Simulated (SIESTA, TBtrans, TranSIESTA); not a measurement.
# Transport through C6 chain between two Co chains, part 2 of 6

Aim: the magnetoresistance of C6 chain between two Co chains. The current runs along the third cell vector; the first and last atoms are layers of the leads.

SIESTA 5.4.2, TranSIESTA 5.4.2 and TBtrans 5.4.2; LDA, numerical atomic orbitals (DZP), PseudoDojo norm-conserving files converted to PSML; Green functions with half-infinite leads (the session's first sound run).

So far. Step 2 (Bulk run of the lead): SIESTA lists orbital radii in bohr. The longest on the lead's atoms, 6.34 bohr, is 3.36 Å, so two such orbitals overlap up to 6.71 Å; the nearest atoms of layers two apart are 10.75 Å apart. The projectors of the pseudopotentials let the Hamiltonian reach a little farther than the overlap.

### 3. The junction at zero bias, case parallel

This step: LDA, numerical atomic orbitals (DZP), PseudoDojo norm-conserving files converted to PSML; open system by non-equilibrium Green functions (TranSIESTA 5.4.2).

The scattering region is made self-consistent with the leads attached; the density comes from a contour in the complex plane, and the charge is free to flow in or out.

DEV.fdf

```
SystemLabel DEV
NumberOfAtoms 18
NumberOfSpecies 2
%block ChemicalSpeciesLabel
  1 27 Co
  2 6 C
%endblock ChemicalSpeciesLabel
LatticeConstant 1.0 Ang
%block LatticeVectors
  9.000000 0.000000 0.000000
  0.000000 9.000000 0.000000
  0.000000 0.000000 33.329400
%endblock LatticeVectors
AtomicCoordinatesFormat Ang
%block AtomicCoordinatesAndAtomicSpecies
  4.500000 4.500000 1.075000 1
  4.500000 4.500000 3.225000 1
  4.500000 4.500000 5.375000 1
  4.500000 4.500000 7.525000 1
  4.500000 4.500000 9.675000 1
  4.500000 4.500000 11.825000 1
  4.500000 4.500000 13.479700 2
  4.500000 4.500000 14.709700 2
  4.500000 4.500000 16.049700 2
  4.500000 4.500000 17.279700 2
  4.500000 4.500000 18.619700 2
  4.500000 4.500000 19.849700 2
  4.500000 4.500000 21.504400 1
  4.500000 4.500000 23.654400 1
  4.500000 4.500000 25.804400 1
  4.500000 4.500000 27.954400 1
  4.500000 4.500000 30.104400 1
  4.500000 4.500000 32.254400 1
%endblock AtomicCoordinatesAndAtomicSpecies
%block DM.InitSpin
  1 2.00
  2 2.00
  3 2.00
  4 2.00
  5 2.00
  6 2.00
  13 2.00
  14 2.00
  15 2.00
  16 2.00
  17 2.00
  18 2.00
%endblock DM.InitSpin
XC.Functional LDA
XC.Authors PW92
PAO.BasisSize DZP
PAO.EnergyShift 0.01 Ry
PAO.SplitNorm 0.15
Mesh.Cutoff 300 Ry
ElectronicTemperature 300 K
Spin polarized
MaxSCFIterations 200
SCF.MustConverge true
SCF.DM.Tolerance 0.002
SCF.H.Tolerance 0.03 eV
TS.SCF.DM.Tolerance 0.0001
TS.SCF.H.Tolerance 2.205e-04 Ry
SCF.Mixer.Method Pulay
SCF.Mixer.Weight 0.05
SCF.Mixer.History 10
WriteMullikenPop 1
%block kgrid.MonkhorstPack
  1 0 0 0.0
  0 1 0 0.0
  0 0 5 0.0
%endblock kgrid.MonkhorstPack
%block TS.Elecs
  Left
  Right
%endblock TS.Elecs
%block TS.Elec.Left
  HS ELEC.TSHS
  DM-init bulk
  chemical-potential Left
  semi-inf-direction -A3
  electrode-position 1
  bulk true
  Eta 0.0001 eV
  Out-of-core true
  tbt.Out-of-core false
%endblock TS.Elec.Left
%block TS.Elec.Right
  HS ELEC.TSHS
  DM-init bulk
  chemical-potential Right
  semi-inf-direction +A3
  electrode-position end -1
  bulk true
  Eta 0.0001 eV
  Out-of-core true
  tbt.Out-of-core false
%endblock TS.Elec.Right
%block TS.ChemPots
  Left
  Right
%endblock TS.ChemPots
%block TS.ChemPot.Left
  mu V/2
  contour.eq
    begin
      C-Left
      T-Left
    end
%endblock TS.ChemPot.Left
%block TS.Contour.C-Left
  part circle
  from -120.0 eV + V/2 to -10 kT + V/2
  points 40
  method g-legendre
%endblock TS.Contour.C-Left
%block TS.Contour.T-Left
  part tail
  from prev to inf
  points 10
  method g-fermi
%endblock TS.Contour.T-Left
%block TS.ChemPot.Right
  mu -V/2
  contour.eq
    begin
      C-Right
      T-Right
    end
%endblock TS.ChemPot.Right
%block TS.Contour.C-Right
  part circle
  from -120.0 eV - V/2 to -10 kT - V/2
  points 40
  method g-legendre
%endblock TS.Contour.C-Right
%block TS.Contour.T-Right
  part tail
  from prev to inf
  points 10
  method g-fermi
%endblock TS.Contour.T-Right
TS.Elecs.Neglect.Principal true
TS.Contours.Eq.Pole 2.5 eV
%block TS.Contours.nEq
  neq
%endblock TS.Contours.nEq
%block TS.Contour.nEq.neq
  part line
  from -|V|/2 - 5 kT to |V|/2 + 5 kT
  delta 0.02 eV
  method mid-rule
%endblock TS.Contour.nEq.neq
SaveElectrostaticPotential true
DM.UseSaveDM true
SolutionMethod transiesta
TS.Voltage 0 eV
TS.SCF.dQ.Converge false
TS.Contours.nEq.Eta 0.005 eV
```

On the command line:

```bash
$ OMP_NUM_THREADS=1 mpirun -n 4 siesta DEV.fdf > parallel.scf0.out
```

Log:

```text
[set-up: chosen lines alone; mixer, timer, moment and ruler lines and repeats of a warning are left out throughout]
                           *  WELCOME TO SIESTA  *
reinit: Reading from file DEV.fdf
reinit: System Label: DEV
Semicore shell(s) with  8 electrons included in the valence for Co
# WARNING: This information might be incomplete!
siesta: System type = chain
initatomlists: Number of atoms, orbitals, and projectors:     18   306   264
redata: Spin configuration                          = collinear
redata: Mesh Cutoff                                 =   300.0000 Ry
redata: Max. number of SCF Iter                     =      200
Total number of electrons:   228.000000
siesta: k-grid: Number of k-points = 3
ts: Voltage                                         =    0.0000 Volts
ts: Electronic temperature                          =  300.000000 K
ts: Solution method                                 =    BTD
ts:           >> Electrodes <<
ts: >> Left
ts:   Semi-infinite direction for electrode         = negative wrt. E3
ts:   Chemical shift                                =    0.000000 eV
ts:   Electronic temperature                        =  300.000000 K
ts:   Bulk H, S in electrode region                 =    T
ts: >> Right
ts:   Semi-infinite direction for electrode         = positive wrt. E3
ts:   Chemical shift                                =    0.000000 eV
ts:   Electronic temperature                        =  300.000000 K
ts:   Bulk H, S in electrode region                 =    T
ts:            >> Residual contour <<
ts:    Number of poles                              =   16
ts:          >> Equilibrium contour <<
 Left principal cell is perfect!
 Right principal cell is perfect!
Attempting to read DM, EDM from TSDE file... Failed...
Attempting to read DM from file... Failed...
transiesta: Initialization run using siesta
InitMesh: MESH = 96 x 96 x 360 = 3317760
InitMesh: Mesh cutoff (required, used) =   300.000   314.456 Ry
[...]
iscf     Eharris(eV)        E_KS(eV)     FreeEng(eV)     dDmax    Ef(eV) dHmax(eV)
   scf:    1   -50062.950069   -50552.912402   -50553.011566  0.957120 -2.098559 76.593905
   scf:    2   -49345.709830   -50349.418865   -50349.549978  1.353628 -2.318349122.509426
   scf:    3   -49854.892807   -50613.063208   -50613.129934  1.419937 -2.995532 53.233264
   scf:    4   -50491.538448   -50703.725468   -50703.793028  1.184745 -2.926084 40.242381
   scf:    5   -50706.467899   -50778.646863   -50778.746472  1.107542 -3.061404 28.012937
   scf:    6   -50795.446580   -50789.984719   -50790.078961  0.287065 -3.130432 20.872752
   scf:    7   -50790.813231   -50795.895155   -50795.991251  0.356073 -3.306313 11.778319
   scf:    8   -50758.521942   -50787.665734   -50787.801235  0.312203 -3.735216 10.083745
   scf:    9   -50759.410164   -50779.761381   -50779.885810  0.268247 -3.970130 18.590223
   scf:   10   -50800.076072   -50793.472371   -50793.582271  0.268061 -3.886280 11.709327
   scf:   11   -50766.142681   -50792.373232   -50792.471516  0.483917 -3.785465 17.497863
   scf:   12   -50726.819008   -50784.927556   -50785.018605  0.577383 -3.701560 17.750060
[... 40 further cycles ...]
ts-scf:    8   -61448.755828   -61448.656416   -61448.656416  0.006148 -3.701633  0.446288
ts-q:         D        E1        C1        E2        C2         dQ    Qup-Qdn
ts-q:    91.428    67.404     0.573    67.404     0.574 -0.210E-01  0.276E+02
ts-scf:    9   -61447.624529   -61448.144410   -61448.144410  0.023670 -3.701633  0.964609
ts-q:    91.513    67.404     0.575    67.404     0.575  0.670E-01  0.276E+02
ts-scf:   10   -61448.863021   -61448.537073   -61448.537073  0.021891 -3.701633  0.350910
ts-q:    91.448    67.404     0.574    67.404     0.575  0.932E-03  0.276E+02
ts-scf:   11   -61447.980628   -61448.264680   -61448.264680  0.028040 -3.701633  1.096742
ts-q:    91.481    67.404     0.574    67.404     0.574  0.332E-01  0.276E+02
ts-scf:   12   -61448.570685   -61448.428685   -61448.428685  0.017783 -3.701633  0.276444
ts-q:    91.507    67.404     0.574    67.404     0.574  0.588E-01  0.276E+02
ts-scf:   13   -61448.628609   -61448.535588   -61448.535588  0.008378 -3.701633  0.159004
ts-q:    91.498    67.404     0.574    67.404     0.574  0.496E-01  0.276E+02
ts-scf:   14   -61448.460339   -61448.496364   -61448.496364  0.003452 -3.701633  0.008271
ts-q:    91.498    67.404     0.574    67.404     0.574  0.497E-01  0.276E+02
ts-scf:   15   -61448.497911   -61448.497160   -61448.497160  0.000125 -3.701633  0.003102
ts-q:    91.498    67.404     0.574    67.404     0.574  0.500E-01  0.276E+02
ts-scf:   16   -61448.504551   -61448.500902   -61448.500902  0.000324 -3.701633  0.001454
ts-q:    91.498    67.404     0.574    67.404     0.574  0.499E-01  0.276E+02
ts-scf:   17   -61448.501837   -61448.501348   -61448.501348  0.000050 -3.701633  0.003177
ts-q:    91.498    67.404     0.574    67.404     0.574  0.499E-01  0.276E+02
ts-scf:   18   -61448.500836   -61448.501100   -61448.501100  0.000104 -3.701633  0.001279
ts-q:    91.498    67.404     0.574    67.404     0.574  0.499E-01  0.276E+02
ts-scf:   19   -61448.500858   -61448.500977   -61448.500977  0.000042 -3.701633  0.001110
SCF Convergence by DM+H criterion
max |DM_out - DM_in|         :     0.0000419830
max |H_out - H_in|      (eV) :     0.0011101670
     Q(TS) - Q(dev)          :     0.0498857754
SCF cycle converged after 19 iterations
[...]
siesta: E_KS(eV) =           -50804.0660
[...]
Max    4.459381    constrained
[...]
Max    4.459381    constrained
[...]
transiesta: Charge distribution, target =    228.00000
Total charge                  [Q]  :    127.80706    100.24282    228.04989
Device                        [D]  :     50.49953     40.99846
Left                          [E1] :    38.28839     29.11573
Left                 / device [C1] :     0.24287      0.33102
Right                         [E2] :    38.28839     29.11573
Right                / device [C2] :     0.24287      0.33102
Other                         [O]  :      0.24503      0.35086
Excess charge                [dQ]  :  4.98858E-02
[...]
siesta: Final energy (eV):
siesta:  Band Struct. =   -7613.202527
siesta:       Kinetic =   22992.313406
siesta:       Hartree =   44185.122277
siesta:         Edftu =       0.000000
siesta:       Eso     =       0.000000
siesta:    Ext. field =       0.000000
siesta:         Exch. =   -8759.373425
siesta:         Corr. =    -643.200487
siesta:     Bulk bias =       0.000000
siesta:   Exch.-corr. =   -9402.573913
siesta:  Ion-electron = -111769.884498
siesta:       Ion-ion =    3190.956743
siesta:       Ekinion =       0.000000
siesta: D3 dispersion =       0.000000
siesta:         Total =  -50804.065984
ts:         E-dN  =       0.000000
ts:     Band Stru =   -2720.900870
ts:       Kinetic =    8100.706916
ts:      Ion-elec = -107522.713001
ts:         Total =  -61448.500977
siesta:         Fermi =      -3.701633
siesta: Atomic forces (eV/Ang):
siesta:      1    0.000000   -0.000000    0.012817
siesta:      2   -0.000000   -0.000000    0.007336
siesta:      3    0.000000   -0.000000    0.055172
siesta:      4   -0.000000    0.000000    0.132123
siesta:      5    0.000000   -0.000000   -0.450871
siesta:      6    0.000000    0.000000   -4.264791
siesta:      7   -0.000000    0.000000   -1.579775
siesta:      8    0.000000    0.000000    4.459331
siesta:      9   -0.000000    0.000000   -3.552106
siesta:     10    0.000000    0.000000    3.552066
siesta:     11   -0.000000   -0.000000   -4.459381
siesta:     12    0.000000    0.000000    1.579800
siesta:     13    0.000000   -0.000000    4.264825
siesta:     14   -0.000000    0.000000    0.450945
siesta:     15    0.000000   -0.000000   -0.132167
siesta:     16   -0.000000   -0.000000   -0.055178
siesta:     17    0.000000    0.000000   -0.007331
siesta:     18   -0.000000   -0.000000   -0.012813
siesta: ----------------------------------------
siesta:    Tot   -0.000000   -0.000000    0.000001
[...]
WARNING: BASIS_ENTHALPY and BASIS_HARRIS_ENTHALPY files are deprecated. They will be removed in future releases.
[...]
Mulliken Atomic Populations:
Atom #   charge [q] valence [e]      Sz [e]  Species
     1    -0.000000   17.000000    2.266707  Co
     2    -0.000000   17.000000    2.266707  Co
     3    -0.000429   17.000429    2.266823  Co
     4     0.011427   16.988573    2.275430  Co
     5     0.102296   16.897704    2.331724  Co
     6     0.089144   16.910856    2.145423  Co
     7    -0.199284    4.199284    0.048638  C
     8    -0.007910    4.007910    0.113794  C
     9    -0.020183    4.020183    0.066879  C
    10    -0.020183    4.020183    0.066879  C
    11    -0.007910    4.007910    0.113795  C
    12    -0.199283    4.199283    0.048637  C
    13     0.089128   16.910872    2.145407  Co
    14     0.102305   16.897695    2.331736  Co
    15     0.011427   16.988573    2.275429  Co
    16    -0.000429   17.000429    2.266823  Co
    17    -0.000000   17.000000    2.266707  Co
    18     0.000000   17.000000    2.266707  Co
-------------------------------------------
 Total    -0.049886               27.564243
[...]
dhscf: Vacuum level (max, mean) =    1.354283    0.448365 eV
[...]
Job completed
Job completed
```

The job ended after 58 s (4 MPI ranks of Arm Neoverse V1, shared host; peak memory 1.2 GiB).

Numbers from this step:

```yaml
orbitals: 306
excess_charge_of_the_open_region: 0.0499 e
```

Mulliken moment by atom:

```
atom  Mulliken moment (μB)
 Co1                  2.27
 Co2                  2.27
 Co3                  2.27
 Co4                  2.27
 Co5                  2.33
 Co6                  2.15
  C7                  0.05
  C8                  0.11
  C9                  0.07
 C10                  0.07
 C11                  0.11
 C12                  0.05
Co13                  2.15
Co14                  2.33
Co15                  2.27
Co16                  2.27
Co17                  2.27
Co18                  2.27
```

The open region is not held to a fixed charge; it ends 0.050 electron over neutrality, which can shift levels. The largest force on an atom between the electrode layers and over 3 Å from them is 4.5 eV/Å, so this geometry lies far from its minimum at this level.

(Part 2 of 6 ends here.)

[Logs are printed without paths, hosts, clocks, repeated set-up lines and the standing remarks that a program may print on its own settings, such as how far it seeks lower states.]

[Hosts, paths, dates, database ids (printed as entryN), source tags and the programs' standing remarks are cut or masked in the printed files.]

[The hand estimate by Mott's formula is printed only where it lies within 25 % of the full integral.]
